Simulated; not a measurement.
**The 1T-GeI2 monolayer under a gate**

How does the 1T-GeI2 monolayer take up charge from its gate?

Calculated with an electronic-structure code; plane-wave DFT, PBE-D3(BJ), built-in PAW.

## Step 1: The structure

The cell holds 3 atoms: 2 I and 1 Ge. Cell: a = 4.330 Å, b = 4.330 Å, c = 34.589 Å, α = 90.0°, β = 90.0°, γ = 120.0°. Vacuum lies along c.

As a file:

```cif
data_structure
_symmetry_space_group_name_H-M 'P 1'
_symmetry_Int_Tables_number 1
_cell_length_a 4.3300
_cell_length_b 4.3300
_cell_length_c 34.5889
_cell_angle_alpha 90.000
_cell_angle_beta 90.000
_cell_angle_gamma 120.000
_cell_volume 561.62
loop_
_atom_site_label
_atom_site_type_symbol
_atom_site_fract_x
_atom_site_fract_y
_atom_site_fract_z
_atom_site_occupancy
I1 I 0.66667 0.33333 0.47414 1
Ge2 Ge 0.00000 0.00000 0.50000 1
I3 I 0.33333 0.66667 0.52586 1
```

## Step 2: Relaxing the slab

The starting cell is a guess, so the in-plane lattice and the atoms are relaxed first, with the slab cut off from its images along the normal.

input.yaml

```yaml
crystal:
  lattice:
    - [4.33, 0.0, 0.0]
    - [-2.165, 3.7498899984, 0.0]
    - [0.0, 0.0, 34.5888543835]
  atoms:
    - { symbol: I, position: [0.6666666667, 0.3333333333, 0.4741411733] }
    - { symbol: Ge, position: [0.0, 0.0, 0.5] }
    - { symbol: I, position: [0.3333333333, 0.6666666667, 0.5258588267] }
  periodic: [true, true, false]
kpoints:
  mp_grid: { grid: [12, 12, 1] }
hamiltonian:
  xc: pbe
  dispersion: d3bj
scf:
  occupations: { method: fermi_dirac, width: 0.05 }
  convergence: { dr2_threshold: 1.0e-09 }
relax:
  f_tol: 0.004
  max_steps: 90
  cell: {}
output:
  write_potential: true
  write_density: true
  volumetric_format: npy
```

Launch:

```sh
dft run input.yaml --threads 4 --pin off --max-ram 12288MiB --backend cpu --events-out ev --progress --plain --runs-dir out
```

Numbers of over 12 decimals in the logs are rounded to 6 here.

The log of the run:

```text
Warning: relax.cell: scf.convergence.dr2_threshold = 1e-9 eV is looser than the 2.15862920333e-10 eV advised for a relaxation that steers and ends on the stress (1e-10 eV for each atom of the cell: 3, times the square of relax.cell.stress_2d_tol = 0.05 N/m over 11.8 Å (the atoms' height at the walk's start and 5 Å past either face), 4.241e-2 GPa, over a crystal's default 0.05). What an SCF threshold leaves in a stress goes as its square root, and in the free energy as the threshold itself, and one threshold admits the most on a small cell: [figures from the program's tests cut] Set scf.convergence.dr2_threshold to 2.15862920333e-10 eV or tighter. [rest of the remark cut]
Engine: dft, aarch64-unknown-linux-gnu
Pseudopotentials: kind: paw
Pseudopotential: I, paw, valence charge 17, recommended cutoff 420 eV (normal), I.paw
Pseudopotential: Ge, paw, valence charge 14, recommended cutoff 420 eV (normal), Ge.paw
Functional definition: PBE
  parameter kappa = 0.804
  parameter beta = 0.066725
  exchange = pbe_x(kappa = kappa, mu = beta*pi^2/3)
  correlation = pbe_c(beta = beta)
Crystal: 3 atoms, lattice volume = 561.620 Å³
Basis set: ecut = 420 eV, 10993 PW (Γ), exchange–correlation on 60×60×480 points (8 copies of the dense FFT grid, shifted against one another)
Bands: 29, of which v1, the nominal top of the filled ones, is band 24 counted from 1 (23 counted from 0)
Symmetry: 12 space group operations
Space group: P-3m1 (ITA 164), of the structure as read, at distance tolerance 8.3e-5 Å
k-points: 19 of 144
Non-local potential: I, projectors of the file, l = 0: 2, l = 1: 2, l = 2: 2, l = 3: 2
Non-local potential: Ge, projectors of the file, l = 0: 2, l = 1: 2, l = 2: 3, l = 3: 1
PAW form: soft (Blöchl's): semilocal exchange-correlation on the pseudo side does not see the compensation charge
PAW one-centre angular grid: I, 590 points (default); XC on 64 Gauss nodes
PAW one-centre angular grid: Ge, 590 points (default); XC on 64 Gauss nodes
Initial density: superposition of atomic densities (neutral atoms: chi_scale 0, normalization atom), corrected by the library's trained network
Initial wavefunctions: pseudopotential atomic-orbital guess
Functional: x = pbe(κ = 0.804, μ = 0.219515), c = pbe(β = 0.066725)
SCF iter   1: F=—  HF=-19318.751097 eV  |F-HF|=—  |Δ(HF+E_count)|=         —  Δρ=1.51e-3  dr2=1.35e-2  ethr=1.77e-3  ⟨swp⟩=18.6  Hψ=4231  notcnv=0
preconditioner: auto → Resta (q_TF=auto, 1.811 Å⁻¹)  ε∞=1.4  [insulator: Δε(μ)=0.844 eV  Ē_g=9.770 eV  σ=0.050 eV  W_gap=1.00  n_scr=60 (ndim 8)  ℏωp=6.5 eV  f_vac=0.826  D(μ)=0.00/eV (n_scr^D=0)  ε∞_Penn≈1.4  vacuum switching on, ρ_ref=6.9e-3 e/Å³]
SCF iter   2: F=—  HF=-19318.748301 eV  |F-HF|=—  |Δ(HF+E_count)|=   2.80e-3  Δρ=7.56e-4  dr2=1.94e-3  ethr=2.82e-5  ⟨swp⟩=4.4  Hψ=1676  notcnv=0  defer=9
SCF iter   3: F=—  HF=-19318.749364 eV  |F-HF|=—  |Δ(HF+E_count)|=   1.06e-3  Δρ=2.27e-4  dr2=2.39e-4  ethr=4.04e-6  ⟨swp⟩=3.5  Hψ=1162  notcnv=0  defer=9
SCF iter   4: F=—  HF=-19318.749588 eV  |F-HF|=—  |Δ(HF+E_count)|=   2.24e-4  Δρ=3.83e-5  dr2=1.17e-5  ethr=4.97e-7  ⟨swp⟩=4.4  Hψ=1434  notcnv=0  defer=9
SCF iter   5: F=—  HF=-19318.749580 eV  |F-HF|=—  |Δ(HF+E_count)|=   7.90e-6  Δρ=1.28e-5  dr2=1.09e-6  ethr=2.44e-8  ⟨swp⟩=3.8  Hψ=1207  notcnv=0  defer=9
SCF iter   6: F=—  HF=-19318.749650 eV  |F-HF|=—  |Δ(HF+E_count)|=   7.02e-5  Δρ=3.03e-6  dr2=5.78e-8  ethr=2.27e-9  ⟨swp⟩=3.1  Hψ=964  notcnv=0  defer=9
SCF iter   7: F=—  HF=-19318.749650 eV  |F-HF|=—  |Δ(HF+E_count)|=   1.36e-7  Δρ=1.33e-6  dr2=6.78e-9  ethr=1.20e-10  ⟨swp⟩=3.1  Hψ=1220  notcnv=0  defer=9
SCF iter   8: F=-19318.749650 eV  HF=-19318.749650 eV  |F-HF|=3.46e-9  |Δ(HF+E_count)|=   1.54e-8  Δρ=2.44e-7  dr2=3.00e-10  ethr=2.08e-12  ⟨swp⟩=13.1  Hψ=4203  notcnv=0
SCF 1 converged in 8 iterations: F = -19318.749650 eV  dr2 = 3.00e-10
  greatest PAW one-centre occupation: 0.999 electrons in one spin orbital (limit 2), on the I atom at site 2 (counted from 0), in its partial waves of l = 2
relax step   1: F+E_penalty+E_count = -19318.74965031 eV  Δ(F+E_penalty+E_count) = +0.000e0 eV  max|allowed force component| = 4.997e0 eV/Å  Δτ_max = 0.0000 Å  P = +16.412 N/m  Ω = 561.620 Å³  fix = [c, alpha, beta]  reactions: c +0.000 N/m  (8 SCF iters, accepted)
Crystal: 3 atoms, lattice volume = 572.139 Å³
Basis set: ecut = 420 eV, 11245 PW (Γ), exchange–correlation on 60×60×480 points (8 copies of the dense FFT grid, shifted against one another)
Initial density: handed on by an earlier stage of this run
Initial wavefunctions: those handed on with the density
iter 1 solved again at ethr=1.16e-4 eV; its pass at ethr=3.10e-3 eV (dr2=5.56e-2 eV) is discarded
SCF iter   1: F=—  HF=-19320.649934 eV  |F-HF|=—  |Δ(HF+E_count)|=         —  Δρ=2.19e-3  dr2=5.60e-2  ethr=1.16e-4  ⟨swp⟩=2.9  Hψ=4264  notcnv=0
preconditioner: auto → Resta (q_TF=auto, 1.805 Å⁻¹)  ε∞=1.4  [insulator: Δε(μ)=1.114 eV  Ē_g=9.872 eV  σ=0.050 eV  W_gap=1.00  n_scr=60 (ndim 8)  ℏωp=6.6 eV  f_vac=0.820  D(μ)=0.00/eV (n_scr^D=0)  ε∞_Penn≈1.4  vacuum switching on, ρ_ref=7.1e-3 e/Å³]
SCF iter   2: F=—  HF=-19320.635207 eV  |F-HF|=—  |Δ(HF+E_count)|=   1.47e-2  Δρ=9.03e-4  dr2=3.27e-3  ethr=1.16e-4  ⟨swp⟩=3.8  Hψ=1027  notcnv=0
SCF iter   3: F=—  HF=-19320.634528 eV  |F-HF|=—  |Δ(HF+E_count)|=   6.79e-4  Δρ=4.10e-4  dr2=6.41e-4  ethr=6.81e-6  ⟨swp⟩=2.9  Hψ=1125  notcnv=0
SCF iter   4: F=—  HF=-19320.634597 eV  |F-HF|=—  |Δ(HF+E_count)|=   6.94e-5  Δρ=1.62e-4  dr2=8.83e-5  ethr=1.34e-6  ⟨swp⟩=2.6  Hψ=914  notcnv=0
SCF iter   5: F=—  HF=-19320.634619 eV  |F-HF|=—  |Δ(HF+E_count)|=   2.17e-5  Δρ=3.24e-5  dr2=3.60e-6  ethr=1.84e-7  ⟨swp⟩=2.7  Hψ=1143  notcnv=0
SCF iter   6: F=—  HF=-19320.634688 eV  |F-HF|=—  |Δ(HF+E_count)|=   6.89e-5  Δρ=8.33e-6  dr2=2.65e-7  ethr=7.50e-9  ⟨swp⟩=2.9  Hψ=1155  notcnv=0
SCF iter   7: F=—  HF=-19320.634688 eV  |F-HF|=—  |Δ(HF+E_count)|=   1.25e-7  Δρ=1.71e-6  dr2=1.81e-8  ethr=5.53e-10  ⟨swp⟩=4.1  Hψ=1350  notcnv=0
SCF iter   8: F=-19320.634688 eV  HF=-19320.634688 eV  |F-HF|=1.81e-9  |Δ(HF+E_count)|=   2.05e-9  Δρ=2.86e-7  dr2=4.42e-10  ethr=2.08e-12  ⟨swp⟩=10.4  Hψ=4272  notcnv=0
SCF 2 converged in 8 iterations: F = -19320.634688 eV  dr2 = 4.42e-10
relax step   2: F+E_penalty+E_count = -19320.63468771 eV  Δ(F+E_penalty+E_count) = -1.885e0 eV  max|allowed force component| = 3.320e0 eV/Å  Δτ_max = 0.1995 Å  P = +8.477 N/m  Ω = 572.139 Å³  energy of the carried Pulay correction = -2.818e-4 eV  fix = [c, alpha, beta]  reactions: c +0.000 N/m  (8 SCF iters, accepted)
Crystal: 3 atoms, lattice volume = 576.115 Å³
[...]
SCF iter   3: F=—  HF=-19321.709337 eV  |F-HF|=—  |Δ(HF+E_count)|=   3.14e-4  Δρ=4.14e-4  dr2=6.29e-4  ethr=5.81e-6  ⟨swp⟩=3.9  Hψ=1313  notcnv=0
SCF iter   4: F=—  HF=-19321.709389 eV  |F-HF|=—  |Δ(HF+E_count)|=   5.15e-5  Δρ=7.38e-5  dr2=2.28e-5  ethr=1.31e-6  ⟨swp⟩=2.4  Hψ=713  notcnv=0
SCF iter   5: F=—  HF=-19321.709384 eV  |F-HF|=—  |Δ(HF+E_count)|=   5.26e-6  Δρ=1.95e-5  dr2=1.71e-6  ethr=4.76e-8  ⟨swp⟩=4.0  Hψ=1263  notcnv=0
SCF iter   6: F=—  HF=-19321.709451 eV  |F-HF|=—  |Δ(HF+E_count)|=   6.77e-5  Δρ=6.95e-6  dr2=1.07e-7  ethr=3.56e-9  ⟨swp⟩=3.0  Hψ=960  notcnv=0
SCF iter   7: F=—  HF=-19321.709451 eV  |F-HF|=—  |Δ(HF+E_count)|=   9.54e-8  Δρ=1.01e-6  dr2=3.23e-9  ethr=2.24e-10  ⟨swp⟩=3.1  Hψ=1024  notcnv=0
SCF iter   8: F=-19321.709451 eV  HF=-19321.709451 eV  |F-HF|=1.32e-9  |Δ(HF+E_count)|=   6.26e-9  Δρ=2.88e-7  dr2=3.53e-10  ethr=2.08e-12  ⟨swp⟩=10.9  Hψ=3720  notcnv=0
SCF 3 converged in 8 iterations: F = -19321.709451 eV  dr2 = 3.53e-10
relax step   3: F+E_penalty+E_count = -19321.70945146 eV  Δ(F+E_penalty+E_count) = -1.075e0 eV  max|allowed force component| = 2.001e0 eV/Å  Δτ_max = 0.1949 Å  P = +3.775 N/m  Ω = 576.115 Å³  energy of the carried Pulay correction = -3.870e-4 eV  fix = [c, alpha, beta]  reactions: c +0.000 N/m  (8 SCF iters, accepted)
[...]
relax step   4: F+E_penalty+E_count = -19322.27033325 eV  Δ(F+E_penalty+E_count) = -5.609e-1 eV  max|allowed force component| = 9.210e-1 eV/Å  Δτ_max = 0.1948 Å  P = +0.901 N/m  Ω = 575.431 Å³  energy of the carried Pulay correction = -3.689e-4 eV  fix = [c, alpha, beta]  reactions: c +0.000 N/m  (8 SCF iters, accepted)
[...]
relax step   5: F+E_penalty+E_count = -19322.46998192 eV  Δ(F+E_penalty+E_count) = -1.996e-1 eV  max|allowed force component| = 1.120e-1 eV/Å  Δτ_max = 0.2000 Å  P = -0.547 N/m  Ω = 561.585 Å³  energy of the carried Pulay correction = +9.483e-7 eV  fix = [c, alpha, beta]  reactions: c -0.000 N/m  (9 SCF iters, accepted)
[...]
relax step   6: F+E_penalty+E_count = -19322.48678363 eV  Δ(F+E_penalty+E_count) = -1.680e-2 eV  max|allowed force component| = 3.352e-2 eV/Å  Δτ_max = 0.0563 Å  P = -0.524 N/m  Ω = 549.193 Å³  energy of the carried Pulay correction = +3.398e-4 eV  fix = [c, alpha, beta]  reactions: c -0.000 N/m  (8 SCF iters, accepted)
[...]
relax step   7: F+E_penalty+E_count = -19322.49292150 eV  Δ(F+E_penalty+E_count) = -6.138e-3 eV  max|allowed force component| = 4.114e-2 eV/Å  Δτ_max = 0.0006 Å  P = -0.094 N/m  Ω = 538.838 Å³  energy of the carried Pulay correction = +6.288e-4 eV  fix = [c, alpha, beta]  reactions: c -0.000 N/m  (7 SCF iters, accepted)
[...]
relax step   8: F+E_penalty+E_count = -19322.49441985 eV  Δ(F+E_penalty+E_count) = -1.498e-3 eV  max|allowed force component| = 3.100e-3 eV/Å  Δτ_max = 0.0215 Å  P = +0.009 N/m  Ω = 532.476 Å³  energy of the carried Pulay correction = +8.091e-4 eV  fix = [c, alpha, beta]  reactions: c +0.000 N/m  (7 SCF iters, accepted)
Initial wavefunctions: pseudopotential atomic-orbital guess (no wavefunctions were taken with the density)
iter 1 solved again at ethr=2.87e-6 eV; its pass at ethr=3.10e-3 eV (dr2=1.38e-3 eV) is discarded
SCF iter   1: F=—  HF=-19322.493850 eV  |F-HF|=—  |Δ(HF+E_count)|=         —  Δρ=1.46e-5  dr2=1.98e-7  ethr=2.87e-6  ⟨swp⟩=4.0  Hψ=5344  notcnv=0
eigensolver tolerance schedule: the retry pair's looser diagonalisation over-reported the residual by 6977.79 of it (diagonalisation noise at an unbounded share of the residual, at the tolerance the schedule requests for it); recorded, not acted on — ethr = c·dr2/N_el stays at c = 1.0e-1
preconditioner: auto → Resta (q_TF=auto, 1.827 Å⁻¹)  ε∞=1.6  [insulator: Δε(μ)=2.165 eV  Ē_g=9.125 eV  σ=0.050 eV  W_gap=1.00  n_scr=62 (ndim 8)  ℏωp=6.8 eV  f_vac=0.784  D(μ)=0.00/eV (n_scr^D=0)  ε∞_Penn≈1.6  vacuum switching on, ρ_ref=6.0e-3 e/Å³]
SCF iter   2: F=—  HF=-19322.493767 eV  |F-HF|=—  |Δ(HF+E_count)|=   8.31e-5  Δρ=9.65e-6  dr2=1.71e-7  ethr=4.12e-10  ⟨swp⟩=5.3  Hψ=1754  notcnv=0
SCF iter   3: F=—  HF=-19322.493767 eV  |F-HF|=—  |Δ(HF+E_count)|=   5.85e-8  Δρ=3.40e-6  dr2=3.56e-8  ethr=3.56e-10  ⟨swp⟩=2.0  Hψ=817  notcnv=0
SCF iter   4: F=—  HF=-19322.493767 eV  |F-HF|=—  |Δ(HF+E_count)|=   1.40e-8  Δρ=9.61e-7  dr2=1.91e-8  ethr=7.42e-11  ⟨swp⟩=2.9  Hψ=908  notcnv=0
SCF iter   5: F=-19322.493767 eV  HF=-19322.493767 eV  |F-HF|=2.55e-10  |Δ(HF+E_count)|=   3.07e-9  Δρ=2.39e-7  dr2=2.37e-10  ethr=2.08e-12  ⟨swp⟩=14.7  Hψ=4498  notcnv=0
SCF 9 converged in 5 iterations: F = -19322.493767 eV  dr2 = 2.37e-10
relax step   9: F+E_penalty+E_count = -19322.49376742 eV  Δ(F+E_penalty+E_count) = +6.524e-4 eV  max|allowed force component| = 3.085e-3 eV/Å  Δτ_max = 0.0000 Å  P = +0.006 N/m  Ω = 532.476 Å³  fix = [c, alpha, beta]  reactions: c +0.000 N/m  stress off target by 6.13e-3 N/m on what of the cell is left free  SCF on the basis re-selected at this cell (its energy is not comparable with the rows above)  (5 SCF iters)
basis re-selected at this cell: Δ(F+E_penalty+E_count) = +6.524e-4 eV, ΔP = -0.003 N/m vs the last step (what re-selecting the basis moved, of the pressure what is left beyond the Pulay correction that the steps carried, after the strain that the cell walked since its last selection, with what the two solves' SCF thresholds leave and, on support functions, any second-order correction that the steps lacked; it is no m [...]
SCF converged after 5 iterations
Free energy (F): -19322.493767 eV
Harris-Foulkes:  -19322.493767 eV  (|F-HF|=2.55e-10)
Internal energy: -19322.493767 eV  (E = F + TS)
E sigma→0 (E₀):  -19322.493767 eV
Fermi energy:    -4.659168 eV
--- Per-component energies (eV) ---
  E_band       = -1489.354363
  E_kinetic    = 485.185769
  E_local      = -99057.287956  (includes V_loc(G=0)·N_el)
  E_nonlocal   = 229.986446
  E_hartree    = 49152.006066
  E_xc         = -330.560417
  E_vxc        = -319.862356  (∫ρ·V_xc dr)
  E_paw        = -11644.391480  (= ΣΔE_a)
  E_vpaw       = -1131.386933  (= ΣTr[D̂ρ^β])
  E_aug_tail   = 0.000265  (compensation charges beyond the density's cutoff)
  E_ewald      = 41843.238334
  E_disp       = -0.670795  (pairwise vdW)
  E_smearing   = -0.000000  (= −TS)
  E_closure    = 0.000000  (closes the sum)
  Σ components = -19322.493767   (vs F -19322.493767, Δ=0.00e0)
--- Forces (eV/Å), atoms counted from 1 ---
  atom   1  I      0.00000000     0.00000000     0.00308529
  atom   2  Ge     0.00000000     0.00000000     0.00000000
  atom   3  I      0.00000000    -0.00000000    -0.00308529
  max |Σ_I F_I| component: 4.34e-19 eV/Å
--- 2D stress c σ (N/m, compression-positive) ---
        0.006132       0.000000       0.000000
        0.000000       0.006132       0.000000
        0.000000       0.000000       0.000000
  P = ½ c Tr σ = 0.0061 N/m
--- Band table (eV; the first three rows and the last of 19) ---
  k-point 0: bands = [... 20 lower, -6.8730, -6.6321, -6.6321, -6.3494, -3.6474, -3.0710, -3.0710, -0.5937, ... 1 higher]
  k-point 1: bands = [... 20 lower, -7.0429, -6.8950, -6.5793, -5.9915, -3.3973, -3.0544, -2.9808, -0.4677, ... 1 higher]
  k-point 2: bands = [... 20 lower, -7.3421, -7.2957, -6.5818, -5.8264, -3.2608, -2.7624, -2.5612, -0.2826, ... 1 higher]
  k-point 18: bands = [... 20 lower, -8.9140, -7.2736, -7.2736, -6.1641, -2.2645, -2.2645, -1.7590, 1.3621, ... 1 higher]
--- Relaxed structure (8 steps of the walk, 8 accepted, 1 SCFs on fresh bases) ---
  F+E_penalty+E_count = -19322.49376742 eV   max|allowed force component| = 3.085e-3 eV/Å   (the final SCF, on the basis selected at the relaxed cell)
  cell:  # Å, volume = 532.4757 Å³
    - [4.216154, 0, 0]
    - [-2.108077, 3.651297, 0]
    - [0, 0, 34.5888543835]
  atoms:
    - { symbol: I, position: [0.666667, 0.333333, 0.449059] }
    - { symbol: Ge, position: [0, 0, 0.5] }
    - { symbol: I, position: [0.333333, 0.666667, 0.550941] }
```

It took 51 s on 4 threads of Arm Neoverse V1, shared host; peak memory 1 GiB; 3.3 min of CPU time.

Step by step:

| step | energy less that of the first step (eV) | largest force component (eV/Å) | volume (Å³) |
| --- | --- | --- | --- |
| 1 | 0.0000 | 4.9975 | 561.62 |
| 2 | -1.8850 | 3.3199 | 572.14 |
| 3 | -2.9598 | 2.0014 | 576.11 |
| 4 | -3.5207 | 0.9210 | 575.43 |
| 5 | -3.7203 | 0.1120 | 561.59 |
| 6 | -3.7371 | 0.0335 | 549.19 |
| 7 | -3.7433 | 0.0411 | 538.84 |
| 8 | -3.7448 | 0.0031 | 532.48 |
| 9* | -3.7441 | 0.0031 | 532.48 |

Relaxation steps marked * repeat the geometry before them on a plane-wave basis chosen anew for their cell, so energy and pressure can jump there.

Forces are held to the 12 operations that the run works with; a distortion that breaks them can't arise in this run.

| cell as run | before | after | change |
| --- | --- | --- | --- |
| a (Å) | 4.330 | 4.216 | -2.6 % |
| b (Å) | 4.330 | 4.216 | -2.6 % |

The atoms that moved most (Å, along periodic axes as changes of fractional coordinates times the final cell, across vacuum about the mean position):

| atom | dx | dy | dz | length |
| --- | --- | --- | --- | --- |
| I3 | 0.000 | 0.000 | 0.868 | 0.868 |
| I1 | 0.000 | 0.000 | -0.868 | 0.868 |

Final coordinates:

```xyz
3
Lattice="4.2162 0.0000 0.0000 -2.1081 3.6513 0.0000 0.0000 0.0000 34.5889" Properties=species:S:1:pos:R:3
I     2.1081    1.2171   15.5324
Ge    0.0000    0.0000   17.2944
I     0.0000    2.4342   19.0564
```

Numbers from this step:

```yaml
gap_on_the_k_mesh: 2.165 eV
```

The lattice constant a goes from 4.330 to 4.216 Å.

[end of part 1 of 3]

[Logs are printed without paths, hosts, clocks, repeated set-up lines and the standing remarks that a program may print on its own settings, such as how far it seeks lower states.]

[Hosts, paths, dates, database ids (printed as entryN), source tags and the programs' standing remarks are cut or masked in the printed files.]

[Maps of the electrostatic potential energy from the program leave out the sawtooth potential of an applied field or a dipole correction, so their vacuum need not be flat; planar profiles and work functions include it.]
